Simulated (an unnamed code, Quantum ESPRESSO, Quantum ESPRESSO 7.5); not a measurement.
**Band line-up of the GaP/Si(110) superlattice, 5 + 5 layers, a = 5.38 Å**

Aim: valence and conduction offsets of the GaP/Si(110) superlattice, 5 + 5 layers, a = 5.38 Å from the line-up of mean potentials.

Program: Quantum ESPRESSO 7.5. Level of theory: plane-wave DFT, LDA, GBRV ultrasoft pseudopotentials (cross-check by the unnamed code with PAW datasets). Results are calculated unless marked as measured.

### 1. Starting point

The cell holds 20 atoms: 5 Ga, 5 P and 10 Si. Cell: a = 5.380 Å, b = 3.804 Å, c = 19.021 Å, α = 90.0°, β = 90.0°, γ = 90.0°. Regions: GaP, 10 atoms (5 Ga and 5 P); Si, 10 atoms (10 Si). The structure's axis is c.

### 2. The superlattice in the unnamed code, atoms held

The atoms stay on the ideal cubic sites, so that each half of the superlattice is the very crystal whose bulk edges are computed below.

The input, input.yaml:

```yaml
crystal:
  lattice:
    - [5.38, 0.0, 0.0]
    - [0.0, 3.8042344828, 0.0]
    - [0.0, 0.0, 19.0211724139]
  atoms:
    - { symbol: Ga, position: [0.0, 0.0, 0.0] }
    - { symbol: P, position: [0.25, 0.5, 0.0] }
    - { symbol: Ga, position: [0.5, 0.5, 0.1] }
    - { symbol: P, position: [0.75, 0.0, 0.1] }
    - { symbol: Ga, position: [0.0, 0.0, 0.2] }
    - { symbol: P, position: [0.25, 0.5, 0.2] }
    - { symbol: Ga, position: [0.5, 0.5, 0.3] }
    - { symbol: P, position: [0.75, 0.0, 0.3] }
    - { symbol: Ga, position: [0.0, 0.0, 0.4] }
    - { symbol: P, position: [0.25, 0.5, 0.4] }
    - { symbol: Si, position: [0.5, 0.5, 0.5] }
    - { symbol: Si, position: [0.75, 0.0, 0.5] }
    - { symbol: Si, position: [0.0, 0.0, 0.6] }
    - { symbol: Si, position: [0.25, 0.5, 0.6] }
    - { symbol: Si, position: [0.5, 0.5, 0.7] }
    - { symbol: Si, position: [0.75, 0.0, 0.7] }
    - { symbol: Si, position: [0.0, 0.0, 0.8] }
    - { symbol: Si, position: [0.25, 0.5, 0.8] }
    - { symbol: Si, position: [0.5, 0.5, 0.9] }
    - { symbol: Si, position: [0.75, 0.0, 0.9] }
kpoints:
  mp_grid: { grid: [6, 8, 1] }
hamiltonian:
  xc: lda
scf:
  occupations: { method: fermi_dirac, width: 0.02 }
  convergence: { dr2_threshold: 1.0e-08 }
output:
  eigenvalues: true
  write_potential: true
  write_density: true
  volumetric_format: npy
checkpoint:
  write: relax.run
  compress: false
  write_wavefunctions: false
```

Command:

```console
dft run input.yaml --threads 4 --pin off --max-ram 8192MiB --backend cpu --events-out ev --progress --plain --runs-dir out
```

Numbers of over 12 decimals in the logs are rounded to 6 here.

The log of the run:

```text
Engine: dft, aarch64-unknown-linux-gnu
Pseudopotentials: kind: paw
Pseudopotential: Ga, paw, valence charge 13, recommended cutoff 420 eV (normal), Ga.paw
Pseudopotential: P, paw, valence charge 5, recommended cutoff 420 eV (normal), P.paw
Pseudopotential: Si, paw, valence charge 4, recommended cutoff 420 eV (normal), Si.paw
Functional definition: SPW92
  exchange = slater_x
  correlation = pw_c
Crystal: 20 atoms, lattice volume = 389.302 Å³
Basis set: ecut = 420 eV, 7563 PW (Γ)
Bands: 85, of which v1, the nominal top of the filled ones, is band 65 counted from 1 (64 counted from 0)
Symmetry: 4 space group operations
Space group: Pmm2 (ITA 25), of the structure as read, at distance tolerance 7.3e-5 Å
k-points: 20 of 48 (time reversal used)
Non-local potential: Ga, projectors of the file, l = 0: 2, l = 1: 2, l = 2: 3, l = 3: 1
Non-local potential: P, projectors of the file, l = 0: 2, l = 1: 2, l = 2: 2
Non-local potential: Si, projectors of the file, l = 0: 2, l = 1: 2, l = 2: 2
PAW form: soft (Blöchl's): semilocal exchange-correlation on the pseudo side does not see the compensation charge
PAW frozen core: Ga, regenerated for the run's functional, and the local potential with it (the file was generated under x = pbe(κ = 0.804, μ = 0.219515), c = pbe(β = 0.066725))
PAW frozen core: P, regenerated for the run's functional, and the local potential with it (the file was generated under x = pbe(κ = 0.804, μ = 0.219515), c = pbe(β = 0.066725))
PAW frozen core: Si, regenerated for the run's functional, and the local potential with it (the file was generated under x = pbe(κ = 0.804, μ = 0.219515), c = pbe(β = 0.066725))
PAW one-centre angular grid: Ga, 590 points (default); XC on 64 Gauss nodes
PAW one-centre angular grid: P, 110 points (default); XC on 64 Gauss nodes
PAW one-centre angular grid: Si, 110 points (default); XC on 64 Gauss nodes
Initial density: superposition of atomic densities (neutral atoms: chi_scale 0, normalization atom), corrected by the library's trained network
Initial wavefunctions: pseudopotential atomic-orbital guess
Functional: x = slater, c = lda
SCF iter   1: F=—  HF=-28254.857470 eV  |F-HF|=—  |Δ(HF+E_count)|=         —  Δρ=5.41e-3  dr2=1.13e-1  ethr=1.77e-3  ⟨swp⟩=8.8  Hψ=8260  notcnv=0  defer=73
preconditioner: auto → Resta (q_TF=auto, 2.272 Å⁻¹)  ε∞=4.2  [insulator: Δε(μ)=0.589 eV  Ē_g=12.042 eV  σ=0.020 eV  W_gap=1.00  n_scr=80 (ndim 8)  ℏωp=21.5 eV  f_vac=0.000  D(μ)=0.00/eV (n_scr^D=0)  ε∞_Penn≈4.2]
SCF iter   2: F=—  HF=-28254.839467 eV  |F-HF|=—  |Δ(HF+E_count)|=   1.80e-2  Δρ=2.86e-3  dr2=3.02e-2  ethr=8.71e-5  ⟨swp⟩=2.5  Hψ=2667  notcnv=0  defer=254
SCF iter   3: F=—  HF=-28254.833090 eV  |F-HF|=—  |Δ(HF+E_count)|=   6.38e-3  Δρ=6.06e-4  dr2=9.85e-4  ethr=2.32e-5  ⟨swp⟩=2.6  Hψ=2411  notcnv=0  defer=264
SCF iter   4: F=—  HF=-28254.832374 eV  |F-HF|=—  |Δ(HF+E_count)|=   7.15e-4  Δρ=2.00e-4  dr2=1.42e-4  ethr=7.58e-7  ⟨swp⟩=2.0  Hψ=2763  notcnv=0  defer=264
SCF iter   5: F=—  HF=-28254.832342 eV  |F-HF|=—  |Δ(HF+E_count)|=   3.20e-5  Δρ=5.02e-5  dr2=1.40e-5  ethr=1.09e-7  ⟨swp⟩=2.1  Hψ=2619  notcnv=0  defer=264
SCF iter   6: F=—  HF=-28254.832344 eV  |F-HF|=—  |Δ(HF+E_count)|=   1.97e-6  Δρ=1.49e-5  dr2=1.28e-6  ethr=1.08e-8  ⟨swp⟩=2.0  Hψ=1887  notcnv=0  defer=264
SCF iter   7: F=—  HF=-28254.832175 eV  |F-HF|=—  |Δ(HF+E_count)|=   1.69e-4  Δρ=4.16e-6  dr2=7.81e-8  ethr=9.88e-10  ⟨swp⟩=2.0  Hψ=2685  notcnv=0  defer=265
SCF iter   8: F=—  HF=-28254.832175 eV  |F-HF|=—  |Δ(HF+E_count)|=   4.50e-9  Δρ=2.75e-6  dr2=1.83e-8  ethr=7.69e-12  ⟨swp⟩=14.0  Hψ=8359  notcnv=0
SCF iter   9: F=-28254.832175 eV  HF=-28254.832175 eV  |F-HF|=3.64e-10  |Δ(HF+E_count)|=   1.94e-8  Δρ=4.85e-7  dr2=8.25e-10  ethr=7.69e-12  ⟨swp⟩=3.0  Hψ=3599  notcnv=0
SCF 1 converged in 9 iterations: F = -28254.832175 eV  dr2 = 8.25e-10
  greatest PAW one-centre occupation: 0.994 electrons in one spin orbital (limit 2), on the Ga atom at site 6 (counted from 0), in its partial waves of l = 2
SCF converged after 9 iterations
Free energy (F): -28254.832175 eV
Harris-Foulkes:  -28254.832175 eV  (|F-HF|=3.64e-10)
Internal energy: -28254.832175 eV  (E = F + TS)
E sigma→0 (E₀):  -28254.832175 eV
Entropy (-TS):   -0.000000 eV (-0.000 meV/atom)
Fermi energy:    7.346505 eV
--- Per-component energies (eV) ---
  E_band       = -266.900382
  E_kinetic    = 1349.346171
  E_local      = -20356.413966  (includes V_loc(G=0)·N_el)
  E_nonlocal   = 2580.330809
  E_hartree    = 9685.922116
  E_xc         = -1204.574416
  E_vxc        = -1077.064086  (∫ρ·V_xc dr)
  E_paw        = -17123.587127  (= ΣΔE_a)
  E_vpaw       = -2134.941528  (= ΣTr[D̂ρ^β])
  E_aug_tail   = -0.000531  (compensation charges beyond the density's cutoff)
  E_ewald      = -3195.927693
  E_core_change = 10.072464  (= ΣΔE_core)
  E_smearing   = -0.000000  (= −TS)
  E_closure    = 0.000000  (closes the sum)
  Σ components = -28254.832175   (vs F -28254.832175, Δ=0.00e0)
--- Band table (eV; the first three rows and the last of 20) ---
  k-point 0: bands = [... 61 lower, 6.7150, 6.9348, 6.9426, 7.0739, 7.6810, 7.8158, 8.1166, 8.3771, ... 16 higher]
  k-point 1: bands = [... 61 lower, 5.9065, 5.9359, 6.4777, 6.9989, 7.9307, 8.8449, 8.9098, 9.0445, ... 16 higher]
  k-point 2: bands = [... 61 lower, 5.1560, 5.2247, 5.5606, 6.7083, 8.1898, 8.3022, 8.3742, 8.6737, ... 16 higher]
  k-point 19: bands = [... 61 lower, 5.4594, 5.5752, 5.7998, 6.0679, 8.1673, 8.5991, 9.5453, 9.6568, ... 16 higher]
```

It took 25 s on 4 threads of Arm Neoverse V1, shared host; peak memory 1.3 GiB.

Read from the output:

```
free energy         : -28254.8322 eV
Fermi energy        : 7.347 eV
gap by band count   : 0.5608 eV
symmetry operations : 4
```

### 3. Ground state of bulk GaP

Each bulk is run alone at the common lattice constant, to place its band edges against its own mean potential.

Level of this step: plane-wave DFT, LDA, GBRV ultrasoft pseudopotentials (Quantum ESPRESSO 7.5).

System of this step: GaP, zinc blende at a = 5.38 Å. It takes space group F-43m (No. 216, cubic). The conventional cell has a = 5.380 Å, b = 5.380 Å, c = 5.380 Å, α = 90.00°, β = 90.00°, γ = 90.00°. Nearest to Ga lie 4 P at 2.33 Å. P has 4 Ga at 2.33 Å nearest. Farther neighbours are not listed.

The input, a.in:

```
&control
  prefix = 'a'
  outdir = './out'
  pseudo_dir = './pseudo'
  calculation = 'scf'
  tprnfor = .true.
/
&system
  ibrav = 0
  nat = 4
  ntyp = 2
  ecutwfc = 40
  ecutrho = 200
  occupations = 'smearing'
  smearing = 'fd'
  degauss = 0.002
/
&electrons
  conv_thr = 1e-07
  mixing_beta = 0.5
  electron_maxstep = 120
/
ATOMIC_SPECIES
  Ga  69.7230  ga_lda_v1.4.uspp.F.UPF
  P   30.9738  p_lda_v1.5.uspp.F.UPF
CELL_PARAMETERS angstrom
  5.38000000000000 0.00000000000000 0.00000000000000
  0.00000000000000 3.80423448278363 0.00000000000000
  0.00000000000000 0.00000000000000 3.80423448278363
ATOMIC_POSITIONS crystal
  Ga  0.000000000000 0.000000000000 0.000000000000
  P   0.250000000000 0.500000000000 0.000000000000
  Ga  0.500000000000 0.500000000000 0.500000000000
  P   0.750000000000 0.000000000000 0.500000000000
K_POINTS automatic
  6 8 8 0 0 0
```

Command:

```console
OMP_NUM_THREADS=1 mpirun -n 4 pw.x -nk 4 -in a.in > a.out
```

The log of the run:

```text
Program PWSCF v.7.5 starts
[citation notice left out]

     Parallel version (MPI & OpenMP), running on       4 processor cores
     Number of MPI processes:                 4
     Threads/MPI process:                     1

     MPI processes distributed on     1 nodes
[...]
Current dimensions of program PWSCF are:
     Max number of different atomic species (ntypx) = 10
     Max number of k-points (npk) =  40000
     Max angular momentum in pseudopotentials (lmaxx) =  4
     Found identity + ( -0.5000  0.5000  0.5000) symmetry
     This is a supercell, fractional translations are disabled
     Message from routine setup:
     using ibrav=0 with symmetry is DISCOURAGED, use correct ibrav instead

     K-points division:     npool     =       4
     Subspace diagonalization in iterative solution of the eigenvalue problem:
     a serial algorithm will be used

     G-vector sticks info
     --------------------
     sticks:   dense  smooth     PW     G-vecs:    dense   smooth      PW
     Sum        1161     937    279                25065    17857    2995

     Using Slab Decomposition

     bravais-lattice index     =            0
     lattice parameter (alat)  =      10.1667  a.u.
     unit-cell volume          =     525.4283 (a.u.)^3
     number of atoms/cell      =            4
     number of atomic types    =            2
     number of electrons       =        48.00
     number of Kohn-Sham states=           29
     kinetic-energy cutoff     =      40.0000  Ry
     charge density cutoff     =     200.0000  Ry
     scf convergence threshold =      1.0E-07
     mixing beta               =       0.5000
     number of iterations used =            8  plain     mixing
     Exchange-correlation=  SLA  PZ   NOGX NOGC
                           (   1   1   0   0   0   0   0)

     celldm(1)=  10.166727  celldm(2)=   0.000000  celldm(3)=   0.000000
     celldm(4)=   0.000000  celldm(5)=   0.000000  celldm(6)=   0.000000

     crystal axes: (cart. coord. in units of alat)
               a(1) = (   1.000000   0.000000   0.000000 )
               a(2) = (   0.000000   0.707107   0.000000 )
               a(3) = (   0.000000   0.000000   0.707107 )

     reciprocal axes: (cart. coord. in units 2 pi/alat)
               b(1) = (  1.000000  0.000000  0.000000 )
               b(2) = (  0.000000  1.414214  0.000000 )
               b(3) = (  0.000000  0.000000  1.414214 )

     PseudoPot. # 1 for Ga read from file:
     ./pseudo/ga_lda_v1.4.uspp.F.UPF
     Pseudo is Ultrasoft + core correction, Zval = 19.0
     Generated by new atomic code, or converted to UPF format
     Using radial grid of  871 points,  6 beta functions with:
                l(1) =   0
                l(2) =   0
                l(3) =   1
                l(4) =   1
                l(5) =   2
                l(6) =   2
     Q(r) pseudized with  8 coefficients,  rinner =    1.250   1.250   1.250
                                                       1.250   1.250

     PseudoPot. # 2 for P  read from file:
     ./pseudo/p_lda_v1.5.uspp.F.UPF
     Pseudo is Ultrasoft + core correction, Zval =  5.0
     Generated by new atomic code, or converted to UPF format
     Using radial grid of  903 points,  6 beta functions with:
                l(1) =   0
                l(2) =   0
                l(3) =   1
                l(4) =   1
                l(5) =   2
                l(6) =   2
     Q(r) pseudized with  8 coefficients,  rinner =    1.300   1.300   1.300
                                                       1.300   1.300

     atomic species   valence    mass     pseudopotential
     Ga               19.00    69.72300     Ga( 1.00)
     P                 5.00    30.97380     P ( 1.00)

      8 Sym. Ops. (no inversion) found

   Cartesian axes

     site n.     atom                  positions (alat units)
         1        Ga     tau(   1) = (   0.0000000   0.0000000   0.0000000  )
         2        P      tau(   2) = (   0.2500000   0.3535534   0.0000000  )
         3        Ga     tau(   3) = (   0.5000000   0.3535534   0.3535534  )
         4        P      tau(   4) = (   0.7500000   0.0000000   0.3535534  )

     number of k points=    60  Fermi-Dirac smearing, width (Ry)=  0.0020
                       cart. coord. in units 2pi/alat
        k(    1) = (   0.0000000   0.0000000   0.0000000), wk =   0.0052083
        k(    2) = (   0.0000000   0.0000000   0.1767767), wk =   0.0208333
        k(    3) = (   0.0000000   0.0000000   0.3535534), wk =   0.0208333
        k(    4) = (   0.0000000   0.0000000   0.5303301), wk =   0.0208333
        k(    5) = (   0.0000000   0.0000000  -0.7071068), wk =   0.0104167
        k(    6) = (   0.0000000   0.1767767   0.1767767), wk =   0.0208333
        k(    7) = (   0.0000000   0.1767767   0.3535534), wk =   0.0416667
        k(    8) = (   0.0000000   0.1767767   0.5303301), wk =   0.0416667
        k(    9) = (   0.0000000   0.1767767  -0.7071068), wk =   0.0208333
        k(   10) = (   0.0000000   0.3535534   0.3535534), wk =   0.0208333
[...]
k(   60) = (  -0.5000000  -0.7071068  -0.7071068), wk =   0.0052083

     Dense  grid:    25065 G-vectors     FFT dimensions: (  45,  36,  36)

     Smooth grid:    17857 G-vectors     FFT dimensions: (  45,  30,  30)

     Check: negative core charge=   -0.000001

     Initial potential from superposition of free atoms

     starting charge      45.9997, renormalised to      48.0000
     Starting wfcs are   32 randomized atomic wfcs

     Self-consistent Calculation

     iteration #  1     ecut=    40.00 Ry     beta= 0.50
     Davidson diagonalization with overlap
     ethr =  1.00E-02,  avg # of iterations =  3.6

     total energy              =    -853.89295672 Ry
     estimated scf accuracy    <      14.26868269 Ry

     iteration #  2     ecut=    40.00 Ry     beta= 0.50
[...]
total energy              =    -860.77205201 Ry
     estimated scf accuracy    <       4.92222126 Ry

     iteration #  3     ecut=    40.00 Ry     beta= 0.50
[...]
total energy              =    -861.14018032 Ry
     estimated scf accuracy    <       0.42750833 Ry

     iteration #  4     ecut=    40.00 Ry     beta= 0.50
[...]
total energy              =    -861.17626357 Ry
     estimated scf accuracy    <       0.03643495 Ry

     iteration #  5     ecut=    40.00 Ry     beta= 0.50
[...]
total energy              =    -861.18643155 Ry
     estimated scf accuracy    <       0.00016634 Ry

     iteration #  6     ecut=    40.00 Ry     beta= 0.50
[...]
c_bands:  1 eigenvalues not converged
[...]
total energy              =    -861.18672509 Ry
     estimated scf accuracy    <       0.00015458 Ry

     iteration #  7     ecut=    40.00 Ry     beta= 0.50
[...]
total energy              =    -861.18676496 Ry
     estimated scf accuracy    <       0.00000328 Ry

     iteration #  8     ecut=    40.00 Ry     beta= 0.50
[...]
total energy              =    -861.18676273 Ry
     estimated scf accuracy    <       0.00000840 Ry

     iteration #  9     ecut=    40.00 Ry     beta= 0.50
[...]
End of self-consistent calculation

          k = 0.0000 0.0000 0.0000 (  2245 PWs)   bands (ev):

   -85.7323 -85.7321 -85.7321 -85.7318 -85.7313 -85.7313  -6.8023  -6.6708
    -6.6708  -6.6708  -6.6006  -6.5961  -6.5961  -6.5577  -6.5576  -6.5325
    -4.8185  -1.6210   0.9656   5.1608   5.1608   8.0077   8.0080   8.0080
     9.4272   9.6456   9.9336  11.7848  11.7848

          k = 0.0000 0.0000 0.1768 (  2255 PWs)   bands (ev):

   -85.7323 -85.7321 -85.7320 -85.7318 -85.7316 -85.7315  -6.7970  -6.6826
    -6.6678  -6.6657  -6.6057  -6.5988  -6.5927  -6.5586  -6.5568  -6.5358
    -4.6750  -1.5983   1.0224   4.5555   5.2771   6.8458   7.5769   7.9438
     9.6458  10.6018  10.6132  11.8520  11.9178

          k = 0.0000 0.0000 0.3536 (  2256 PWs)   bands (ev):

   -85.7323 -85.7321 -85.7320 -85.7318 -85.7316 -85.7315  -6.7846  -6.7093
    -6.6592  -6.6546  -6.6191  -6.6065  -6.5809  -6.5610  -6.5546  -6.5437
    -4.2585  -1.6552   1.1889   3.8078   5.1549   5.6125   6.5495   7.7210
    10.0101  11.0741  12.2200  12.3102  12.7568

          k = 0.0000 0.0000 0.5303 (  2246 PWs)   bands (ev):

   -85.7321 -85.7321 -85.7319 -85.7317 -85.7317 -85.7312  -6.7713  -6.7366
    -6.6467  -6.6447  -6.6310  -6.6182  -6.5665  -6.5620  -6.5530  -6.5528
    -3.6101  -2.0682   1.5886   3.6321   3.7697   5.3844   6.1228   7.3001
    10.5501  11.3098  12.9207  12.9477  13.8228

          k = 0.0000 0.0000-0.7071 (  2250 PWs)   bands (ev):

   -85.7321 -85.7320 -85.7320 -85.7316 -85.7316 -85.7315  -6.7570  -6.7569
    -6.6383  -6.6382  -6.6325  -6.6321  -6.5596  -6.5593  -6.5564  -6.5560
    -2.8164  -2.8163   2.4116   2.4116   4.3847   4.3848   6.7261   6.7261
    11.1068  11.1068  13.6777  13.6777  13.8234

          k = 0.0000 0.1768 0.1768 (  2260 PWs)   bands (ev):

   -85.7323 -85.7322 -85.7321 -85.7318 -85.7316 -85.7316  -6.7923  -6.6969
    -6.6604  -6.6603  -6.6109  -6.6025  -6.5870  -6.5625  -6.5540  -6.5387
    -4.5334  -1.5667   1.0677   4.6410   4.7063   6.4367   7.3064   7.3067
    10.6040  10.8313  10.9557  11.4847  12.7850

[...]
the Fermi energy is     8.7517 ev

!    total energy              =    -861.18676471 Ry
     estimated scf accuracy    <       0.00000004 Ry
     smearing contrib. (-TS)   =      -0.00000000 Ry
     internal energy E=F+TS    =    -861.18676471 Ry

     The total energy is F=E-TS. E is the sum of the following terms:
     one-electron contribution =    -785.01418413 Ry
     hartree contribution      =     409.41322697 Ry
     xc contribution           =    -107.46516361 Ry
     ewald contribution        =    -378.12064394 Ry

     convergence has been achieved in   9 iterations

     Forces acting on atoms (cartesian axes, Ry/au):

     atom    1 type  1   force =     0.00000000    0.00000000    0.00000000
     atom    2 type  2   force =    -0.00000319    0.00000000    0.00000000
     atom    3 type  1   force =     0.00000000    0.00000000    0.00000000
     atom    4 type  2   force =     0.00000319    0.00000000    0.00000000

     Total force =     0.000005     Total SCF correction =     0.000046
     SCF correction compared to forces is large: reduce conv_thr to get better values

[...]
=------------------------------------------------------------------------------=
   JOB DONE.
=------------------------------------------------------------------------------=
```

Numbers from this step:

```
free energy  : -11717.0428 eV
Fermi energy : 8.752 eV
```

The run needed 9 iterations to bring the estimated error under 1e-07 Ry.

(Part 1 of 7 ends here.)

[Logs are printed without paths, hosts, clocks, repeated set-up lines and the standing remarks that a program may print on its own settings, such as how far it seeks lower states.]

[Hosts, paths, dates, database ids (printed as entryN), source tags and the programs' standing remarks are cut or masked in the printed files.]

[Maps of the electrostatic potential energy from the unnamed code leave out the sawtooth potential of an applied field or a dipole correction, so their vacuum need not be flat; planar profiles and work functions include it.]
